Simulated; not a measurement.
## 3-layer puckered SnS (AB) in a perpendicular field

Wanted: the out-of-plane response of the 3-layer puckered SnS (AB). A positive field points along +c.

Method: plane-wave DFT, PBE-D3(BJ), built-in PAW.

## 1. Set-up

The cell holds 12 atoms: 6 Sn and 6 S. Cell: a = 4.300 Å, b = 4.080 Å, c = 58.813 Å, α = 90.0°, β = 90.0°, γ = 90.0°. Regions: layer 1: puckered SnS, 4 atoms (2 Sn and 2 S); layer 2: puckered SnS, 4 atoms (2 Sn and 2 S); layer 3: puckered SnS, 4 atoms (2 Sn and 2 S). Vacuum lies along c.

## 2. Relaxing the slab

The starting cell is a guess, so the in-plane lattice and the atoms are relaxed first, with the slab cut off from its images along the normal.

File input.yaml:

```yaml
crystal:
  lattice:
    - [4.3, 0.0, 0.0]
    - [0.0, 4.08, 0.0]
    - [0.0, 0.0, 58.8128000009]
  atoms:
    - { symbol: Sn, position: [0.06, 0.0, 0.3817196257] }
    - { symbol: S, position: [0.44, 0.5, 0.3834199358] }
    - { symbol: S, position: [0.94, 0.0, 0.4248666957] }
    - { symbol: Sn, position: [0.56, 0.5, 0.4265670058] }
    - { symbol: Sn, position: [0.06, 0.5, 0.4775763099] }
    - { symbol: S, position: [0.44, 0.0, 0.4792766201] }
    - { symbol: S, position: [0.94, 0.5, 0.5207233799] }
    - { symbol: Sn, position: [0.56, 0.0, 0.5224236901] }
    - { symbol: Sn, position: [0.06, 0.0, 0.5734329942] }
    - { symbol: S, position: [0.44, 0.5, 0.5751333043] }
    - { symbol: S, position: [0.94, 0.0, 0.6165800642] }
    - { symbol: Sn, position: [0.56, 0.5, 0.6182803743] }
  periodic: [true, true, false]
kpoints:
  mp_grid: { grid: [8, 8, 1] }
hamiltonian:
  xc: pbe
  dispersion: d3bj
scf:
  occupations: { method: fermi_dirac, width: 0.05 }
  convergence: { dr2_threshold: 1.0e-09 }
relax:
  f_tol: 0.004
  max_steps: 90
  cell: {}
output:
  write_potential: true
  write_density: true
  volumetric_format: npy
```

The run is started by

```sh
dft run input.yaml --threads 4 --pin off --max-ram 8192MiB --backend cpu --events-out ev --progress --plain --runs-dir out
```

Numbers of over 12 decimals in the logs are rounded to 6 here.

The log of the run:

```text
Warning: relax.cell: scf.convergence.dr2_threshold = 1e-9 eV is looser than the 2.09855513149e-10 eV advised for a relaxation that steers and ends on the stress (1e-10 eV for each atom of the cell: 12, times the square of relax.cell.stress_2d_tol = 0.05 N/m over 23.9 Å (the atoms' height at the walk's start and 5 Å past either face), 2.091e-2 GPa, over a crystal's default 0.05). What an SCF threshold leaves in a stress goes as its square root, and in the free energy as the threshold itself, and one threshold admits the most on a small cell: [figures from the program's tests cut] Set scf.convergence.dr2_threshold to 2.09855513149e-10 eV or tighter. [rest of the remark cut]
Engine: dft, x86_64-unknown-linux-gnu
Pseudopotentials: kind: paw
Pseudopotential: Sn, paw, valence charge 14, recommended cutoff 420 eV (normal), Sn.paw
Pseudopotential: S, paw, valence charge 6, recommended cutoff 420 eV (normal), S.paw
Functional definition: PBE
  parameter kappa = 0.804
  parameter beta = 0.066725
  exchange = pbe_x(kappa = kappa, mu = beta*pi^2/3)
  correlation = pbe_c(beta = beta)
Crystal: 12 atoms, lattice volume = 1031.812 Å³
Basis set: ecut = 420 eV, 20115 PW (Γ), exchange–correlation on 60×60×800 points (8 copies of the dense FFT grid, shifted against one another)
Bands: 72, of which v1, the nominal top of the filled ones, is band 60 counted from 1 (59 counted from 0)
Symmetry: 4 space group operations
Space group: Pmn21 (ITA 31), of the structure as read, at distance tolerance 1.0e-4 Å
k-points: 25 of 64 (time reversal used)
Non-local potential: Sn, projectors of the file, l = 0: 2, l = 1: 2, l = 2: 2, l = 3: 2
Non-local potential: S, projectors of the file, l = 0: 2, l = 1: 2, l = 2: 2
PAW form: soft (Blöchl's): semilocal exchange-correlation on the pseudo side does not see the compensation charge
PAW one-centre angular grid: Sn, 590 points (default); XC on 64 Gauss nodes
PAW one-centre angular grid: S, 110 points (default); XC on 64 Gauss nodes
Initial density: superposition of atomic densities (neutral atoms: chi_scale 0, normalization atom), corrected by the library's trained network
Initial wavefunctions: pseudopotential atomic-orbital guess
Functional: x = pbe(κ = 0.804, μ = 0.219515), c = pbe(β = 0.066725)
SCF iter   1: F=—  HF=-41565.905345 eV  |F-HF|=—  |Δ(HF+E_count)|=         —  Δρ=1.06e-3  dr2=3.96e-2  ethr=1.77e-3  ⟨swp⟩=11.9  Hψ=10496  notcnv=0  defer=9
preconditioner: auto → Resta (q_TF=auto, 1.906 Å⁻¹)  ε∞=1.6  [insulator: Δε(μ)=1.297 eV  Ē_g=16.266 eV  σ=0.050 eV  W_gap=1.00  n_scr=122 (ndim 8)  ℏωp=12.7 eV  f_vac=0.694  D(μ)=0.00/eV (n_scr^D=0)  ε∞_Penn≈1.6  vacuum switching on, ρ_ref=1.9e-2 e/Å³]
SCF iter   2: F=—  HF=-41565.908544 eV  |F-HF|=—  |Δ(HF+E_count)|=   3.20e-3  Δρ=8.34e-4  dr2=9.15e-2  ethr=3.30e-5  ⟨swp⟩=4.6  Hψ=4994  notcnv=0  defer=107
SCF iter   3: F=—  HF=-41565.900274 eV  |F-HF|=—  |Δ(HF+E_count)|=   8.27e-3  Δρ=4.13e-4  dr2=1.12e-2  ethr=3.30e-5  ⟨swp⟩=2.8  Hψ=2549  notcnv=0  defer=105
SCF iter   4: F=—  HF=-41565.899601 eV  |F-HF|=—  |Δ(HF+E_count)|=   6.73e-4  Δρ=1.77e-4  dr2=4.28e-4  ethr=9.32e-6  ⟨swp⟩=2.5  Hψ=2226  notcnv=0  defer=101
SCF iter   5: F=—  HF=-41565.899811 eV  |F-HF|=—  |Δ(HF+E_count)|=   2.10e-4  Δρ=4.83e-5  dr2=2.89e-5  ethr=3.57e-7  ⟨swp⟩=3.8  Hψ=4041  notcnv=0  defer=101
SCF iter   6: F=—  HF=-41565.900100 eV  |F-HF|=—  |Δ(HF+E_count)|=   2.89e-4  Δρ=1.70e-5  dr2=4.09e-6  ethr=2.41e-8  ⟨swp⟩=3.6  Hψ=3808  notcnv=0  defer=98
SCF iter   7: F=—  HF=-41565.900057 eV  |F-HF|=—  |Δ(HF+E_count)|=   4.25e-5  Δρ=7.22e-6  dr2=1.46e-6  ethr=3.41e-9  ⟨swp⟩=3.0  Hψ=3642  notcnv=0  defer=98
SCF iter   8: F=—  HF=-41565.900057 eV  |F-HF|=—  |Δ(HF+E_count)|=   3.54e-8  Δρ=2.49e-6  dr2=5.64e-8  ethr=1.22e-9  ⟨swp⟩=3.1  Hψ=2954  notcnv=0  defer=98
SCF iter   9: F=—  HF=-41565.900057 eV  |F-HF|=—  |Δ(HF+E_count)|=   6.54e-8  Δρ=8.60e-7  dr2=8.50e-9  ethr=4.70e-11  ⟨swp⟩=3.1  Hψ=3801  notcnv=0  defer=98
SCF iter  10: F=-41565.900057 eV  HF=-41565.900057 eV  |F-HF|=3.77e-9  |Δ(HF+E_count)|=   9.90e-9  Δρ=2.34e-7  dr2=4.38e-10  ethr=1.00e-12  ⟨swp⟩=9.6  Hψ=15579  notcnv=0
SCF 1 converged in 10 iterations: F = -41565.900057 eV  dr2 = 4.38e-10
  greatest PAW one-centre occupation: 0.992 electrons in one spin orbital (limit 2), on the Sn atom at site 3 (counted from 0), in its partial waves of l = 2
relax step   1: F+E_penalty+E_count = -41565.90005739 eV  Δ(F+E_penalty+E_count) = +0.000e0 eV  max|allowed force component| = 6.659e-1 eV/Å  Δτ_max = 0.0000 Å  P = +3.977 N/m  Ω = 1031.812 Å³  fix = [c, alpha, beta]  reactions: c +0.000 N/m  (10 SCF iters, accepted)
Crystal: 12 atoms, lattice volume = 1027.341 Å³
Basis set: ecut = 420 eV, 20063 PW (Γ), exchange–correlation on 60×60×800 points (8 copies of the dense FFT grid, shifted against one another)
Initial density: handed on by an earlier stage of this run
Initial wavefunctions: those handed on with the density
iter 1 solved again at ethr=2.64e-4 eV; its pass at ethr=3.10e-3 eV (dr2=3.17e-1 eV) is discarded
SCF iter   1: F=—  HF=-41566.436575 eV  |F-HF|=—  |Δ(HF+E_count)|=         —  Δρ=4.46e-3  dr2=3.17e-1  ethr=2.64e-4  ⟨swp⟩=3.8  Hψ=12756  notcnv=0  defer=1
preconditioner: auto → Resta (q_TF=auto, 1.908 Å⁻¹)  ε∞=1.6  [insulator: Δε(μ)=1.313 eV  Ē_g=16.013 eV  σ=0.050 eV  W_gap=1.00  n_scr=122 (ndim 8)  ℏωp=12.7 eV  f_vac=0.692  D(μ)=0.00/eV (n_scr^D=0)  ε∞_Penn≈1.6  vacuum switching on, ρ_ref=1.9e-2 e/Å³]
SCF iter   2: F=—  HF=-41566.368176 eV  |F-HF|=—  |Δ(HF+E_count)|=   6.84e-2  Δρ=2.53e-3  dr2=5.93e-2  ethr=2.64e-4  ⟨swp⟩=4.7  Hψ=4224  notcnv=0  defer=3
SCF iter   3: F=—  HF=-41566.364992 eV  |F-HF|=—  |Δ(HF+E_count)|=   3.18e-3  Δρ=1.14e-3  dr2=4.44e-2  ethr=4.94e-5  ⟨swp⟩=4.5  Hψ=3986  notcnv=0  defer=9
SCF iter   4: F=—  HF=-41566.370830 eV  |F-HF|=—  |Δ(HF+E_count)|=   5.84e-3  Δρ=7.62e-4  dr2=9.69e-2  ethr=3.70e-5  ⟨swp⟩=4.2  Hψ=2951  notcnv=0  defer=37
SCF iter   5: F=—  HF=-41566.362393 eV  |F-HF|=—  |Δ(HF+E_count)|=   8.44e-3  Δρ=3.29e-4  dr2=1.35e-2  ethr=3.70e-5  ⟨swp⟩=2.0  Hψ=2214  notcnv=0  defer=43
SCF iter   6: F=—  HF=-41566.361277 eV  |F-HF|=—  |Δ(HF+E_count)|=   1.12e-3  Δρ=8.94e-5  dr2=4.74e-4  ethr=1.13e-5  ⟨swp⟩=2.6  Hψ=2227  notcnv=0  defer=43
SCF iter   7: F=—  HF=-41566.361291 eV  |F-HF|=—  |Δ(HF+E_count)|=   1.41e-5  Δρ=4.68e-5  dr2=2.63e-5  ethr=3.95e-7  ⟨swp⟩=3.2  Hψ=3567  notcnv=0  defer=41
SCF iter   8: F=—  HF=-41566.361430 eV  |F-HF|=—  |Δ(HF+E_count)|=   1.39e-4  Δρ=1.88e-5  dr2=2.97e-6  ethr=2.19e-8  ⟨swp⟩=2.9  Hψ=3390  notcnv=0  defer=41
[...]
relax step   6: F+E_penalty+E_count = -41566.42606613 eV  Δ(F+E_penalty+E_count) = -8.409e-4 eV  max|allowed force component| = 1.143e-2 eV/Å  Δτ_max = 0.0248 Å  P = +0.277 N/m  Ω = 985.928 Å³  energy of the carried Pulay correction = +2.724e-3 eV  fix = [c, alpha, beta]  reactions: c +0.000 N/m  (10 SCF iters, accepted)
[...]
relax step   7: F+E_penalty+E_count = -41566.42650020 eV  Δ(F+E_penalty+E_count) = -4.341e-4 eV  max|allowed force component| = 3.945e-3 eV/Å  Δτ_max = 0.0059 Å  P = +0.012 N/m  Ω = 989.412 Å³  energy of the carried Pulay correction = +2.513e-3 eV  fix = [c, alpha, beta]  reactions: c +0.000 N/m  (9 SCF iters, accepted)
[...]
relax step   8: F+E_penalty+E_count = -41566.42648678 eV  Δ(F+E_penalty+E_count) = +1.342e-5 eV  max|allowed force component| = 2.581e-3 eV/Å  Δτ_max = 0.0043 Å  P = +0.015 N/m  Ω = 989.740 Å³  energy of the carried Pulay correction = +2.493e-3 eV  fix = [c, alpha, beta]  reactions: c +0.000 N/m  (8 SCF iters, accepted)
Basis set: ecut = 420 eV, 19309 PW (Γ), exchange–correlation on 60×54×800 points (8 copies of the dense FFT grid, shifted against one another)
Initial wavefunctions: pseudopotential atomic-orbital guess (no wavefunctions were taken with the density)
iter 1 solved again at ethr=7.53e-7 eV; its pass at ethr=3.10e-3 eV (dr2=9.04e-4 eV) is discarded
SCF iter   1: F=—  HF=-41566.424086 eV  |F-HF|=—  |Δ(HF+E_count)|=         —  Δρ=2.03e-5  dr2=5.70e-7  ethr=7.53e-7  ⟨swp⟩=5.8  Hψ=17466  notcnv=0
eigensolver tolerance schedule: the retry pair's looser diagonalisation over-reported the residual by 1584.39 of it (diagonalisation noise at 0.63 of the residual, at the tolerance the schedule requests for it); recorded, not acted on — ethr = c·dr2/N_el stays at c = 1.0e-1
SCF iter   2: F=—  HF=-41566.424446 eV  |F-HF|=—  |Δ(HF+E_count)|=   3.61e-4  Δρ=1.02e-5  dr2=1.43e-7  ethr=4.75e-10  ⟨swp⟩=4.8  Hψ=5748  notcnv=0
SCF iter   3: F=—  HF=-41566.424447 eV  |F-HF|=—  |Δ(HF+E_count)|=   5.11e-7  Δρ=1.46e-6  dr2=1.43e-8  ethr=1.20e-10  ⟨swp⟩=2.8  Hψ=3575  notcnv=0
SCF iter   4: F=—  HF=-41566.424447 eV  |F-HF|=—  |Δ(HF+E_count)|=   7.50e-9  Δρ=4.84e-7  dr2=1.28e-8  ethr=1.19e-11  ⟨swp⟩=3.4  Hψ=3981  notcnv=0
SCF iter   5: F=—  HF=-41566.424447 eV  |F-HF|=—  |Δ(HF+E_count)|=  5.09e-11  Δρ=2.76e-7  dr2=1.15e-8  ethr=1.07e-11  ⟨swp⟩=2.4  Hψ=2196  notcnv=0
SCF iter   6: F=—  HF=-41566.424447 eV  |F-HF|=—  |Δ(HF+E_count)|=  9.46e-10  Δρ=1.41e-7  dr2=2.21e-9  ethr=9.56e-12  ⟨swp⟩=1.6  Hψ=1919  notcnv=0
SCF iter   7: F=-41566.424447 eV  HF=-41566.424447 eV  |F-HF|=4.15e-10  |Δ(HF+E_count)|=  6.55e-11  Δρ=4.60e-8  dr2=6.93e-11  ethr=1.00e-12  ⟨swp⟩=17.0  Hψ=13769  notcnv=0
SCF 9 converged in 7 iterations: F = -41566.424447 eV  dr2 = 6.93e-11
relax step   9: F+E_penalty+E_count = -41566.42444663 eV  Δ(F+E_penalty+E_count) = +2.040e-3 eV  max|allowed force component| = 2.820e-3 eV/Å  Δτ_max = 0.0000 Å  P = +0.004 N/m  Ω = 989.740 Å³  fix = [c, alpha, beta]  reactions: c +0.000 N/m  stress off target by 4.15e-3 N/m on what of the cell is left free  SCF on the basis re-selected at this cell (its energy is not comparable with the rows above)  (7 SCF iters)
basis re-selected at this cell: Δ(F+E_penalty+E_count) = +2.040e-3 eV, ΔP = -0.011 N/m vs the last step (what re-selecting the basis moved, of the pressure what is left beyond the Pulay correction that the steps carried, after the strain that the cell walked since its last selection, with what the two solves' SCF thresholds leave and, on support functions, any second-order correction that the steps lacked; it is no measure of the basis error at this ecutwfc). The dense FFT grid was sized anew with the basis: this SCF ran on 30×27×400 points, the steps before it on 30×30×400, so part of this shift can come from that change (see relax.cell in the input reference). [rest of the remark cut]
WARN: The input density's exchange-correlation potential varies sharply where the density is thin. Do not read a vacuum level from v_tot or v_xc, or from such a field of the output density. On a cell that repeats whose density bears no net charge and no dipole along the vacuum's axis use v_es (v_loc + v_h of the components); under efield.dipole_correction with no amplitude use v_es + v_field, which holds any external [...]
SCF converged after 7 iterations
Free energy (F): -41566.424447 eV
Harris-Foulkes:  -41566.424447 eV  (|F-HF|=4.15e-10)
Internal energy: -41566.424444 eV  (E = F + TS)
E sigma→0 (E₀):  -41566.424445 eV
Entropy (-TS):   -0.000003 eV (-0.000 meV/atom)
Fermi energy:    -3.927133 eV
--- Per-component energies (eV) ---
  E_band       = -2115.388438
  E_kinetic    = 1752.364176
  E_local      = -713457.724014  (includes V_loc(G=0)·N_el)
  E_nonlocal   = -24.697841
  E_hartree    = 356426.118359
  E_xc         = -2881.822132
  E_vxc        = -1103.564493  (∫ρ·V_xc dr)
  E_paw        = -28403.118701  (= ΣΔE_a)
  E_vpaw       = -2134.005726  (= ΣTr[D̂ρ^β])
  E_aug_tail   = 0.000007  (compensation charges beyond the density's cutoff)
  E_ewald      = 345026.105935
  E_disp       = -3.650234  (pairwise vdW)
  E_smearing   = -0.000003  (= −TS)
  E_closure    = 0.000000  (closes the sum)
  Σ components = -41566.424447   (vs F -41566.424447, Δ=0.00e0)
--- Forces (eV/Å), atoms counted from 1 ---
  atom   1  Sn    -0.00197865    -0.00000000    -0.00281966
  atom   2  S     -0.00002456     0.00000000     0.00176086
  atom   3  S      0.00256870     0.00000000     0.00109752
  atom   4  Sn     0.00016801    -0.00000000    -0.00067485
  atom   5  Sn    -0.00099075    -0.00000000     0.00169312
  atom   6  S      0.00025713     0.00000000    -0.00143998
  atom   7  S      0.00025713     0.00000000     0.00143998
  atom   8  Sn    -0.00099075    -0.00000000    -0.00169312
  atom   9  Sn     0.00016801    -0.00000000     0.00067485
  atom  10  S      0.00256870     0.00000000    -0.00109752
  atom  11  S     -0.00002456     0.00000000    -0.00176086
  atom  12  Sn    -0.00197865    -0.00000000     0.00281966
  max |Σ_I F_I| component: 2.32e-7 eV/Å
--- 2D stress c σ (N/m, compression-positive) ---
        0.004145      -0.000000       0.000000
       -0.000000       0.003989       0.000000
        0.000000       0.000000       0.000000
  P = ½ c Tr σ = 0.0041 N/m
--- Band table (eV; the first three rows and the last of 25) ---
  k-point 0: bands = [... 56 lower, -6.3140, -4.9393, -4.7854, -4.7746, -3.4348, -2.4318, -1.3428, -1.2743, ... 8 higher]
  k-point 1: bands = [... 56 lower, -5.8545, -4.9901, -4.8892, -4.8418, -3.3042, -2.3464, -1.3412, -1.3314, ... 8 higher]
  k-point 2: bands = [... 56 lower, -5.3323, -5.2183, -5.0570, -4.9813, -2.8867, -2.5146, -2.1164, -2.1144, ... 8 higher]
  k-point 24: bands = [... 56 lower, -6.2185, -6.2185, -6.1170, -6.1170, -1.5996, -1.5996, -1.4307, -1.4307, ... 8 higher]
  the weakly bound empty levels are not read free of the cell's end (no_gap_told)
--- Relaxed structure (8 steps of the walk, 8 accepted, 1 SCFs on fresh bases) ---
  F+E_penalty+E_count = -41566.42444663 eV   max|allowed force component| = 2.820e-3 eV/Å   (the final SCF, on the basis selected at the relaxed cell)
  cell:  # Å, volume = 989.7397 Å³
    - [4.168109, 0.0, 0.0]
    - [0.0, 4.037477, 0.0]
    - [0.0, 0.0, 58.8128000009]
  atoms:
    - { symbol: Sn, position: [0.026584, 0, 0.379384] }
    - { symbol: S, position: [0.466725, 0.500000, 0.384756] }
    - { symbol: S, position: [0.967388, 0, 0.423293] }
    - { symbol: Sn, position: [0.533304, 0.500000, 0.428735] }
    - { symbol: Sn, position: [0.037169, 0.500000, 0.475267] }
    - { symbol: S, position: [0.468829, 0, 0.480592] }
    - { symbol: S, position: [0.968829, 0.500000, 0.519408] }
    - { symbol: Sn, position: [0.537169, 0, 0.524733] }
    - { symbol: Sn, position: [0.033304, 0, 0.571265] }
    - { symbol: S, position: [0.467388, 0.500000, 0.576707] }
    - { symbol: S, position: [0.966725, 0, 0.615244] }
    - { symbol: Sn, position: [0.526584, 0.500000, 0.620616] }
```

Run time: 6.4 min. Hardware: 4 threads of AMD EPYC 7R43, shared host; peak memory 2.8 GiB; 25 min of CPU time.

Step by step:

```tsv
step	energy less that of the first step (eV)	largest force component (eV/Å)	volume (Å³)
1	0.0000	0.6659	1031.81
2	-0.4613	0.2613	1027.34
3	-0.5070	0.0742	1011.62
4	-0.5098	0.0856	996.39
5	-0.5252	0.0431	990.43
6	-0.5260	0.0114	985.93
7	-0.5264	0.0039	989.41
8	-0.5264	0.0026	989.74
9*	-0.5244	0.0028	989.74
```

Relaxation steps marked * repeat the geometry before them on a plane-wave basis chosen anew for their cell, so energy and pressure can jump there.

Forces are held to the 4 operations that the run works with; a distortion that breaks them can't arise in this run.

```tsv
cell as run	before	after	change
a (Å)	4.300	4.168	-3.1 %
b (Å)	4.080	4.037	-1.0 %
```

The atoms that moved most (Å, along periodic axes as changes of fractional coordinates times the final cell, across vacuum about the mean position):

```tsv
atom	dx	dy	dz	length
Sn12	-0.139	0.000	0.137	0.196
Sn1	-0.139	0.000	-0.137	0.196
Sn9	-0.111	0.000	-0.127	0.169
Sn4	-0.111	0.000	0.127	0.169
Sn5	-0.095	0.000	-0.136	0.166
Sn8	-0.095	0.000	0.136	0.166
S10	0.114	0.000	0.093	0.147
S3	0.114	0.000	-0.093	0.147
```

The lattice constant a goes from 4.300 to 4.168 Å.

[end of part 1 of 3]

[Logs are printed without paths, hosts, clocks, repeated set-up lines and the standing remarks that a program may print on its own settings, such as how far it seeks lower states.]

[Hosts, paths, dates, database ids (printed as entryN), source tags and the programs' standing remarks are cut or masked in the printed files.]

[Maps of the electrostatic potential energy from the program leave out the sawtooth potential of an applied field or a dipole correction, so their vacuum need not be flat; planar profiles and work functions include it.]
